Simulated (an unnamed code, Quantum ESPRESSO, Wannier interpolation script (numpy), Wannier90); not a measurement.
# honeycomb sheet of GaSb: intrinsic spin Hall effect

Wanted: a Wannier model of honeycomb sheet of GaSb with spin–orbit coupling and its spin Hall conductivity.

Calculated with the unnamed code; PBE, plane waves, spinors with spin–orbit coupling; Wannier interpolation.

### Step 1. Set-up

The cell holds 2 atoms: 1 Ga and 1 Sb. Its edges and angles: a = 4.400 Å, b = 4.400 Å, c = 13.600 Å, α = 90.0°, β = 90.0°, γ = 120.0°. own sheet built from covalent radii, 13 A of vacuum; start for a relaxation. Vacuum lies along c.

 

### Step 2. Coarse relaxation

The built sheet is only a guess, so atoms and in-plane cell are relaxed first, cheaply: no spin–orbit coupling and a coarse mesh. The height of the cell is held.

File input.yaml:

```yaml
crystal:
  lattice:
    - [4.39958, 0.0, 0.0]
    - [-2.19979, 3.810148, 0.0]
    - [0.0, 0.0, 13.6]
  atoms:
    - { symbol: Ga, position: [0.33333333, 0.66666667, 0.52205882] }
    - { symbol: Sb, position: [0.66666667, 0.33333333, 0.47794118] }
kpoints:
  mp_grid: { grid: [5, 5, 1] }
scf:
  occupations: { method: fermi_dirac, width: 0.05 }
  max_iter: 100
hamiltonian:
  xc: pbe
relax:
  adjacent_minimum: "off"
  f_tol: 0.05
  max_steps: 40
  cell: { fix: [c, alpha, beta] }
```

Launch:

```bash
$ dft run input.yaml --threads 4 --pin off --max-ram 10240MiB --backend cpu --events-out ev --progress --plain --runs-dir out
```

Numbers of over 12 decimals in the logs are rounded to 6 here.

Output:

```text
Engine: dft, aarch64-unknown-linux-gnu
Pseudopotentials: kind: paw
Pseudopotential: Ga, paw, valence charge 13, recommended cutoff 420 eV (normal), Ga.paw
Pseudopotential: Sb, paw, valence charge 15, recommended cutoff 420 eV (normal), Sb.paw
Functional definition: PBE
  parameter kappa = 0.804
  parameter beta = 0.066725
  exchange = pbe_x(kappa = kappa, mu = beta*pi^2/3)
[...]
--- Relaxed structure (3 steps of the walk, 3 accepted, 1 SCFs on fresh bases) ---
  F+E_penalty+E_count = -10267.02898411 eV   max|allowed force component| = 1.814e-2 eV/Å   (the final SCF, on the basis selected at the relaxed cell)
  cell:  # Å, volume = 225.9504 Å³
    - [4.379977, 0.0, 0]
    - [-2.189988, 3.793171, 0]
    - [0, 0, 13.6]
  atoms:
    - { symbol: Ga, position: [0.333333, 0.666667, 0.525406] }
    - { symbol: Sb, position: [0.666667, 0.333333, 0.474594] }
[key lines of the parts left out:]
SCF converged after 6 iterations
Free energy (F): -10267.028984 eV
Fermi energy:    -1.448291 eV
P = ⅓ Tr σ = 0.0032 GPa (0.032 kbar)
```

Elapsed: 2.1 s, on 4 threads of Arm Neoverse V2, shared host; peak memory 0.45 GiB.

Relaxation path:

```csv
step,energy less that of the first step (eV),largest force component (eV/Å),pressure (GPa),volume (Å³)
1,0.0000,0.2146,0.01,227.98
2,-0.0063,0.1701,-0.06,224.92
3,-0.0112,0.0182,0.00,225.95
4*,-0.0111,0.0181,0.00,225.95
```

Relaxation steps marked * repeat the geometry before them on a plane-wave basis chosen anew for their cell, so energy and pressure can jump there.

Forces are held to the 6 operations that the run works with; a distortion that breaks them can't arise in this run.

| cell as run | before | after | change |
| --- | --- | --- | --- |
| a (Å) | 4.400 | 4.380 | -0.4 % |
| b (Å) | 4.400 | 4.380 | -0.4 % |

The atoms that moved most (Å, along periodic axes as changes of fractional coordinates times the final cell, across vacuum about the mean position):

| atom | dx | dy | dz | length |
| --- | --- | --- | --- | --- |
| Ga1 | 0.000 | 0.000 | 0.046 | 0.046 |
| Sb2 | 0.000 | 0.000 | -0.046 | 0.046 |

The relaxed structure:

```cif
data_structure
_symmetry_space_group_name_H-M 'P 1'
_symmetry_Int_Tables_number 1
_cell_length_a 4.3800
_cell_length_b 4.3800
_cell_length_c 13.6000
_cell_angle_alpha 90.000
_cell_angle_beta 90.000
_cell_angle_gamma 120.000
_cell_volume 225.95
loop_
_atom_site_label
_atom_site_type_symbol
_atom_site_fract_x
_atom_site_fract_y
_atom_site_fract_z
_atom_site_occupancy
Ga1 Ga 0.33333 0.66667 0.52541 1
Sb2 Sb 0.66667 0.33333 0.47459 1
```

### Step 3. Relaxation

A finer mesh and a tighter force limit carry the relaxation on; a new start also renews the basis for the changed cell.

File input.yaml:

```yaml
crystal:
  lattice:
    - [4.3799769341, 0.0, 0.0]
    - [-2.1899884671, 3.7931712929, 0.0]
    - [0.0, 0.0, 13.6]
  atoms:
    - { symbol: Ga, position: [0.3333333333, 0.6666666667, 0.5254061279] }
    - { symbol: Sb, position: [0.6666666667, 0.3333333333, 0.4745938721] }
kpoints:
  mp_grid: { grid: [6, 6, 1] }
scf:
  occupations: { method: fermi_dirac, width: 0.05 }
  max_iter: 100
hamiltonian:
  xc: pbe
relax:
  adjacent_minimum: "off"
  f_tol: 0.01
  max_steps: 60
  cell: { fix: [c, alpha, beta] }
```

Output:

```text
[...]
Crystal: 2 atoms, lattice volume = 225.950 Å³
Basis set: ecut = 420 eV, 4431 PW (Γ), exchange–correlation on 60×60×192 points (8 copies of the dense FFT grid, shifted against one another)
Bands: 18, of which v1, the nominal top of the filled ones, is band 14 counted from 1 (13 counted from 0)
Symmetry: 6 space group operations
[...]
k-points: 7 of 36 (time reversal used)
[...]
0.000000      -0.002875       0.000000
       -0.000000       0.000000      -0.001225
  P = ⅓ Tr σ = -0.0023 GPa (-0.023 kbar)
--- Relaxed structure (3 steps of the walk, 3 accepted, 1 SCFs on fresh bases) ---
[...]
cell:  # Å, volume = 225.5513 Å³
    - [4.376106, 2.8841911878599312e-11, 0]
    - [-2.188053, 3.789819, 0]
    - [0, 0, 13.6]
  atoms:
    - { symbol: Ga, position: [0.333333, 0.666667, 0.525648] }
    - { symbol: Sb, position: [0.666667, 0.333333, 0.474352] }
[key lines of the parts left out:]
SCF converged after 5 iterations
Free energy (F): -10267.055518 eV
Fermi energy:    -1.414046 eV
```

It took 2.4 s on 4 threads; peak memory 0.46 GiB.

Little changed from the start: no atom moved by 0.005 Å and no cell edge by 0.1 %.

### Step 4. SCF on spinors

A spin Hall current needs spin–orbit coupling here, so the states are spinors from the start. The run fixes the density and the energy scale for the windows of the Wannier step. A path through the zone is solved too, as a test for the model.

File input.yaml:

```yaml
crystal:
  lattice:
    - [4.3761064153, 0.0, 0.0]
    - [-2.1880532077, 3.7898193253, 0.0]
    - [0.0, 0.0, 13.6]
  atoms:
    - { symbol: Ga, position: [0.3333333333, 0.6666666667, 0.5256483233] }
    - { symbol: Sb, position: [0.6666666667, 0.3333333333, 0.4743516767] }
kpoints:
  mp_grid: { grid: [6, 6, 1] }
  band_path:
    path:
      - [0.0, 0.0, 0.0]
      - [0.5, 0.0, 0.0]
      - [0.3333333333, 0.3333333333, 0.0]
      - [0.0, 0.0, 0.0]
    npoints: 15
scf:
  occupations: { method: fermi_dirac, width: 0.05 }
  n_extra_bands: 10
  max_iter: 120
hamiltonian:
  xc: pbe
magnetization:
  noncollinear: true
  spin_orbit: true
output:
  write_bands: true
  eigenvalues: true
checkpoint:
  write: ck
```

Output:

```text
[...]
non-collinear run that drives no moment, with spin-orbit: no starting moment large enough to seed its density (crystal.atoms[].spin), no starting occupations that ask for one, no magnetisation constraint and no magnetic field, so the semilocal B_xc is pinned to zero
Crystal: 2 atoms, lattice volume = 225.551 Å³
Basis set: ecut = 420 eV, 4419 PW (Γ)
Bands: 38, of which v1, the nominal top of the filled ones, is band 28 counted from 1 (27 counted from 0)
Symmetry: 6 space group operations + 6 with time reversal
[...]
k-points: 7 of 36 (time reversal used)
Projection manifold: j_resolved (fully-relativistic pseudo-atomic orbitals)
[...]
SCF iter   1: F=—  HF=-10269.690668 eV  |F-HF|=—  |Δ(HF+E_count)|=         —  Δρ=1.35e-2  dr2=5.95e-1  dr2_m=0.00e0 (ungated)  ethr=2.10e-3  |M|=0.00e0 ∫|m|=0.00e0 μB  |m|>n=0.0e0 m-floor=0.0e0 τ_xc=0.0e0  β_m=0.30  ⟨swp⟩=1.7  Hψ=1932  notcnv=0
[...]
spin=Noncollinear: Resta preconditioning applied to the charge; magnetization (m_x, m_y, m_z) channels mix plain (no charge-response kernel on spin).
SCF iter   2: F=—  HF=-10269.591288 eV  |F-HF|=—  |Δ(HF+E_count)|=   9.94e-2  Δρ=9.03e-3  dr2=2.06e-1  dr2_m=0.00e0 (ungated)  ethr=2.10e-3  |M|=0.00e0 ∫|m|=0.00e0 μB  |m|>n=0.0e0 m-floor=0.0e0 τ_xc=0.0e0  β_m=0.48  ⟨swp⟩=3.7  Hψ=356  notcnv=0  defer=1
[...]
SCF iter   8: F=-10269.552683 eV  HF=-10269.552683 eV  |F-HF|=4.36e-8  |Δ(HF+E_count)|=   1.28e-6  Δρ=3.88e-6  dr2=2.82e-8  dr2_m=0.00e0 (ungated)  ethr=3.57e-10  |M|=0.00e0 ∫|m|=0.00e0 μB  |m|>n=0.0e0 m-floor=0.0e0 τ_xc=0.0e0  ⟨swp⟩=11.3  Hψ=1113  notcnv=0
SCF 1 converged in 8 iterations: F = -10269.552683 eV  dr2 = 2.82e-8
[...]
NSCF: frozen V_eff on 46 k-points
SCF converged after 8 iterations
Magnetization: |M| = 0.0000 μB,  M = (+0.0000, +0.0000, +0.0000) μB
Absolute magnetization: 0.0000 μB (∫|m|)
  site 0: m = (+0.0000, +0.0000, +0.0000) μB, |m| = 0.0000 μB  (R = 1.08 Å)
  site 1: m = (+0.0000, +0.0000, +0.0000) μB, |m| = 0.0000 μB  (R = 1.08 Å)
Free energy (F): -10269.552683 eV
[...]
Internal energy: -10269.552628 eV  (E = F + TS)
E sigma→0 (E₀):  -10269.552655 eV
Entropy (-TS):   -0.000055 eV (-0.027 meV/atom)
Fermi energy:    -1.335077 eV
[...]
--- Band table (eV; the first three rows and the last of 7) ---
  k-point 0: bands = [... 24 lower, -2.1172, -2.1172, -1.6696, -1.6696, -1.0019, -1.0019, 1.1289, 1.1289, ... 6 higher]
  k-point 1: bands = [... 24 lower, -3.3300, -3.0615, -2.3282, -2.2763, 0.1966, 0.3853, 1.2156, 1.2325, ... 6 higher]
  k-point 2: bands = [... 24 lower, -3.1218, -2.9904, -2.7972, -2.7793, -0.1510, -0.0166, 0.8637, 0.8768, ... 6 higher]
  k-point 6: bands = [... 24 lower, -4.7375, -4.5104, -1.9058, -1.8665, -0.6054, -0.5245, 2.8695, 2.9016, ... 6 higher]
```

The job ended after 14 s (4 threads; peak memory 1 GiB; 53 s of CPU time).

Reading the cycles: dr2 is the Hartree energy of the density residual (eV), the measure of convergence; HF is the Harris–Foulkes estimate of the energy, which meets the free energy F at convergence.

Numbers from this step:

* Fermi energy: -1.335 eV
* gap, the smaller of mesh and path: 0.668 eV

The run, held to time reversal, converged; its Fermi energy lies at -1.34 eV on this program's zero.

### Step 5. Topological invariants

The run restarts from the converged density, follows the filled states over planes of the zone, and reads parities where the symmetry of the state allows it.

input.yaml, the sections that differ from step 4:

```yaml
kpoints:
  mp_grid: { grid: [6, 6, 1] }
checkpoint:
  read: ck
output:
  topological_invariants: true
# crystal, scf, hamiltonian, magnetization: as in step 4
```

Output:

```text
[...]
Crystal: 2 atoms, lattice volume = 225.551 Å³
Basis set: ecut = 420 eV, 4419 PW (Γ)
Bands: 38, of which v1, the nominal top of the filled ones, is band 28 counted from 1 (27 counted from 0)
Symmetry: 6 space group operations + 6 with time reversal
[...]
k-points: 7 of 36 (time reversal used)
[...]
--- Topological invariants of the lowest 28 bands, as many as the electrons (of this functional, at the state reached) ---
  two sampled axes: the sheet's index is ν = 0
  bands 28 and 29 are separated throughout the plane, as estimated from the states at the SCF's k-points
  smallest direct gap kept (no minimum is searched for): 0.6677 eV, known to 2.7e-4 eV, at k = (0.0000, 0.0000, 0.0000) in reciprocal vectors
  plane       ν
  k3 = 0      0
[key lines of the parts left out:]
Converged-ψ floor refinement (derivative, response, wavefunction or occupation consumer): ⟨swp⟩=6.3  Hψ=1881  notcnv=0
SCF converged after 3 iterations
Magnetization: |M| = 0.0000 μB,  M = (+0.0000, +0.0000, +0.0000) μB
Free energy (F): -10269.552683 eV
Fermi energy:    -1.335018 eV
```

Wall time 12 s (4 threads); peak memory 1 GiB; 46 s of CPU time.

Planes of the zone:

| normal | place | result |
| --- | --- | --- |
| b3 | centre | ν = 0 |

The Z₂ index is 0: no edge states are protected by time reversal.

### Step 6. Wannier functions

Hall sums need up to millions of k-points, far too many to solve directly. Wannier functions carry the Hamiltonian from a coarse mesh to any point. States in the frozen window are kept exactly on the mesh, and the wide outer window gives the s and p orbitals states to project on.

Trial orbitals: Ga 4s, Ga 4p, Sb 5s and Sb 5p (16 spinor functions). The windows are counted from the Fermi energy of the run before: outer to 11.0 eV above it, frozen to 3.3 eV.

input.yaml: that of step 5 with these lines changed.

```diff
@@ -22,2 +22,10 @@
 output:
-  topological_invariants: true
+  wannier:
+    kmesh: [4, 4, 1]
+    projections:
+      - { species: Ga, l: s, shell: 4 }
+      - { species: Ga, l: p, shell: 4 }
+      - { species: Sb, l: s, shell: 5 }
+      - { species: Sb, l: p, shell: 5 }
+    seedname: w
+    disentanglement: { window: [-11.85, 9.62], frozen_window: [-11.85, 2.0] }
```

Output:

```text
[...]
Crystal: 2 atoms, lattice volume = 225.551 Å³
Basis set: ecut = 420 eV, 4419 PW (Γ)
Bands: 38, of which v1, the nominal top of the filled ones, is band 28 counted from 1 (27 counted from 0)
Symmetry: 6 space group operations + 6 with time reversal
[...]
k-points: 7 of 36 (time reversal used)
Projection manifold: j_resolved (fully-relativistic pseudo-atomic orbitals)
[...]
SCF iter   3: F=-10269.552683 eV  HF=-10269.552683 eV  |F-HF|=6.34e-9  |Δ(HF+E_count)|=   2.55e-8  Δρ=1.28e-6  dr2=3.68e-9  dr2_m=0.00e0 (ungated)  ethr=5.22e-11  |M|=0.00e0 ∫|m|=0.00e0 μB  |m|>n=0.0e0 m-floor=0.0e0 τ_xc=0.0e0  ⟨swp⟩=1.0  Hψ=616  notcnv=0
SCF 1 converged in 3 iterations: F = -10269.552683 eV  dr2 = 3.68e-9
[...]
the Wannier pass solved 6 of the 16 points of its mesh, and has the states at the others by symmetry: states obtained by the crystal's operations at points that were solved too leave a residual of 1.12e-13 eV (read by the count's bands and the next), within 6.67e-6 eV
[...]
SCF converged after 3 iterations
Magnetization: |M| = 0.0000 μB,  M = (+0.0000, +0.0000, +0.0000) μB
Absolute magnetization: 0.0000 μB (∫|m|)
  site 0: m = (+0.0000, +0.0000, +0.0000) μB, |m| = 0.0000 μB  (R = 1.08 Å)
  site 1: m = (+0.0000, +0.0000, +0.0000) μB, |m| = 0.0000 μB  (R = 1.08 Å)
Free energy (F): -10269.552683 eV
[...]
Internal energy: -10269.552628 eV  (E = F + TS)
E sigma→0 (E₀):  -10269.552655 eV
Entropy (-TS):   -0.000055 eV (-0.027 meV/atom)
Fermi energy:    -1.335018 eV
[...]
--- Band table (eV; the first three rows and the last of 7) ---
  k-point 0: bands = [... 24 lower, -2.1172, -2.1172, -1.6696, -1.6696, -1.0018, -1.0018, 1.1289, 1.1289, ... 6 higher]
  k-point 1: bands = [... 24 lower, -3.3299, -3.0614, -2.3281, -2.2763, 0.1967, 0.3853, 1.2156, 1.2326, ... 6 higher]
  k-point 2: bands = [... 24 lower, -3.1217, -2.9903, -2.7971, -2.7793, -0.1510, -0.0165, 0.8638, 0.8769, ... 6 higher]
  k-point 6: bands = [... 24 lower, -4.7374, -4.5103, -1.9057, -1.8664, -0.6054, -0.5245, 2.8696, 2.9016, ... 6 higher]
```

Elapsed: 17 s, on 4 threads; peak memory 0.98 GiB.

The run wrote the overlaps, projections and energies for the next step.

### Step 7. Interpolation on dense meshes

The spin Berry curvature peaks sharply where spin–orbit coupling splits states near the Fermi energy, so the sum is repeated on finer meshes, and a temperature smooths the occupation step.

A script picks the subspace from the projections, lowers the spread by a short descent, and takes spin and orbital operators from the orthonormalised projections. Pairs of states closer than 0.02 eV are damped in the spin and orbital sums (the key broadening serves the optics alone). Meshes are rounded to multiples of the Wannier mesh, and the results are averaged over the point group, which imposes its zeros and equalities. The tops of the windows are set anew from the energies on the Wannier mesh. The cell holds 13.6 Å along the normal, vacuum included. Logs give S/cm of that cell; tables and results give the sheet's conductance, and components with a current or field along the normal have no meaning.

File berry.in:

```
seed = w
model = projections
fermi_energy = -1.33576
temperature = 100
threads = 4
meshes = 44 44 1  92 92 1  140 140 1
reduce_mesh = true
outer_window = -11.85 9.38
frozen_window = -11.85 2.00
subspace_iterations = 15
spread_steps = 150
start = atomic
broadening = 0.1
plane = -0.5 -0.5 -0.0  1 0 0  0 1 0
plane_points = 61
bands_file = bands.tsv
path = 0 0 0  0.5 -0 -0  0.33333333 0.33333333 -0  0 0 0
check_window = 1.83
```

Launch:

```bash
$ python berry.py berry.in
```

Output:

```text
Wannier interpolation of Berry-phase quantities

 bands 62, functions 16, k-points 16 (4 4 1), neighbours 8
 states in the outer window: 36 to 40; frozen: 10 to 12
 subspace: Omega_I = 29.4460 A^2 after 15 iterations; least singular value of the projections 3.58e-01; spread descent 41 steps; share on the trial orbitals 0.9743
 total spread 36.6422 A^2
   n      centre (A)                     spread (A^2)
   1    0.0000    2.6032    6.5392     2.3086
   2    0.0000    2.6032    6.5392     2.3086
   3    0.0000    3.0232    7.7591     2.3616
   4    0.0000    3.0232    7.7591     2.3616
   5    0.0000    2.7915    7.3059     3.0226
   6    0.0000    2.7915    7.3059     3.0226
[...]
sums are averaged over 12 operations of the point group (6 with time reversal)

 bands on the path within 1.83 eV of the Fermi level: miss against the run's own, r.m.s. 57.2 meV, largest 277 meV (423 levels)
 model ready after 0 s

 anomalous Hall conductivity at the Fermi level (S/cm)
   mesh            T = 0: yz          zx          xy    |  T: yz          zx          xy       seconds   points summed
   44   44    1          0.0         0.0         0.0  |         0.0         0.0         0.0       0.3      1936
   92   92    1          0.0         0.0         0.0  |         0.0         0.0         0.0       0.2       896
  140  140    1          0.0         0.0         0.0  |         0.0         0.0         0.0       0.3      1920
 mesh 44 44 1: spin Hall z:xy x:yz y:zx       0.2       1.7       1.7; orbital    -362.8     210.3      70.0; Nernst   0.000   0.000   0.000
 mesh 92 92 1: spin Hall z:xy x:yz y:zx       0.2       1.6       1.6; orbital    -371.3     211.2      70.3; Nernst   0.000   0.000   0.000
 mesh 140 140 1: spin Hall z:xy x:yz y:zx       0.2       1.6       1.6; orbital    -371.3     211.2      70.4; Nernst   0.000   0.000   0.000
 largest part removed by the averaging on the shifted mesh 44 44 1 (noise of model and mesh): ahc 0, shc 0, ohc 9

 at the Fermi level, T = 100 K: states below 8.000, density of states 0.000 /eV a cell
[...]
plasma energies xx yy zz (eV):    0.000    0.000    0.000
[...]
spin Hall conductivity ((hbar/e) S/cm); rows current, columns field
   x         0.1        0.0        0.0
             0.0       -0.1        1.6
             0.0       -1.6        0.0
   y         0.0       -0.1       -1.6
            -0.1        0.0        0.0
             1.6        0.0        0.0
   z         0.0        0.2        0.0
            -0.2        0.0        0.0
             0.0        0.0        0.0
 orbital (atom-centred) Hall conductivity ((hbar/e) S/cm); rows current, columns field
   x       177.5        0.0        0.0
             0.0     -177.5      211.2
             0.0      -70.4        0.0
   y         0.0     -177.5     -211.2
          -177.5        0.0        0.0
            70.4        0.0        0.0
   z         0.0     -371.3        0.0
           371.3        0.0        0.0
             0.0        0.0        0.0
[...]
curvature map on 61 x 61 points: largest |Omega| x y z (A^2)        1.1        1.4       24.3

 done after 2 s
```

It took 2.1 s on 4 threads; peak memory 0.1 GiB; 4.3 s of CPU time.

The model misses the run's bands near the Fermi energy by more than 50 meV r.m.s. or 400 meV, so its sums are not taken as properties.

Numbers from this step:

```
least singular value of the projections            : 0.3578
miss along the path near the Fermi energy, r.m.s.  : 0.05716 eV
miss along the path near the Fermi energy, largest : 0.2775 eV
```

### Step 8. Summary of results

```json
{"Hall conductivities": "none obtained"}
```

In words: No Hall value is taken from this chain: the model missed its limits, as told above.

[Logs and program files are shortened in this print: banners, set-up blocks, solver, clock and traceback lines can be left out without a mark of their own.]

[Logs are printed without paths, hosts, clocks, repeated set-up lines and the standing remarks that a program may print on its own settings, such as how far it seeks lower states.]

[Hosts, paths, dates, database ids (printed as entryN), source tags and the programs' standing remarks are cut or masked in the printed files.]

[Where a cell is said to come from a database of computed structures, the database is the Materials Project.]

[Lattice constants of own cells that a recipe calls measured were typed without a cited source.]

[This study's Quantum ESPRESSO runs used version 7.5.]
